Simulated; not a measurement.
Rows from a G0W0 calculation on SiC (honeycomb monolayer) (G0W0 on PBE, plane waves, PAW; 9×9×1 mesh, 82 empty bands, screening to 33 eV), in eV. Spin-orbit coupling is left out.

```
row                      k  band    start       Σx  Σc at the solution      Vxc
  A  (0.333, 0.333, 0.000)    v2  -10.683  -18.586               4.176  -13.884
  B  (0.333, 0.333, 0.000)    c2    1.884   -3.135              -3.467   -7.433
  C  (0.333, 0.333, 0.000)    c1   -2.472   -6.630              -3.092  -10.740
  D  (0.333, 0.333, 0.000)    v1   -5.030  -15.349               1.749  -13.360
```

Question: Work out each quasiparticle level and how far it moved.

The quasiparticle equation reads E = start + Σx + Σc(E) − Vxc.

```
row   E (eV)  shift (eV)
  A  -11.208      −0.526
  B    2.715      +0.831
  C   -1.454      +1.018
  D   -5.271      −0.241
```

The gap over the computed points goes from 2.56 eV to 3.82 eV.

Limits: not at the basis limit; coarse mesh for a sheet.

Measured cost: 13 s on 1 × NVIDIA H100 80GB HBM3 (shared by up to 3 runs) with 3 threads of AMD EPYC 7R13 (Zen 3), shared host (G0W0, PBE, SiC, 2 atoms, k-mesh 9×9×1, cutoff 420 eV, 82 empty bands, screening cutoff 33 eV, contour deformation).

[Paths, hosts, dates, memory and timing lines, banners, echoed tables and standing remarks are left out of the program output.]

[Logs are printed without paths, hosts, clocks, repeated set-up lines and the standing remarks that a program may print on its own settings, such as how far it seeks lower states.]

[Runs of the session that timed out or met a known fault of the program may be left out.]

[Cells called generated may have been cut or substituted from an entry of the Crystallography Open Database or the Materials Project.]

[Hosts, paths, dates, database ids (printed as entryN), source tags and the programs' standing remarks are cut or masked in the printed files.]
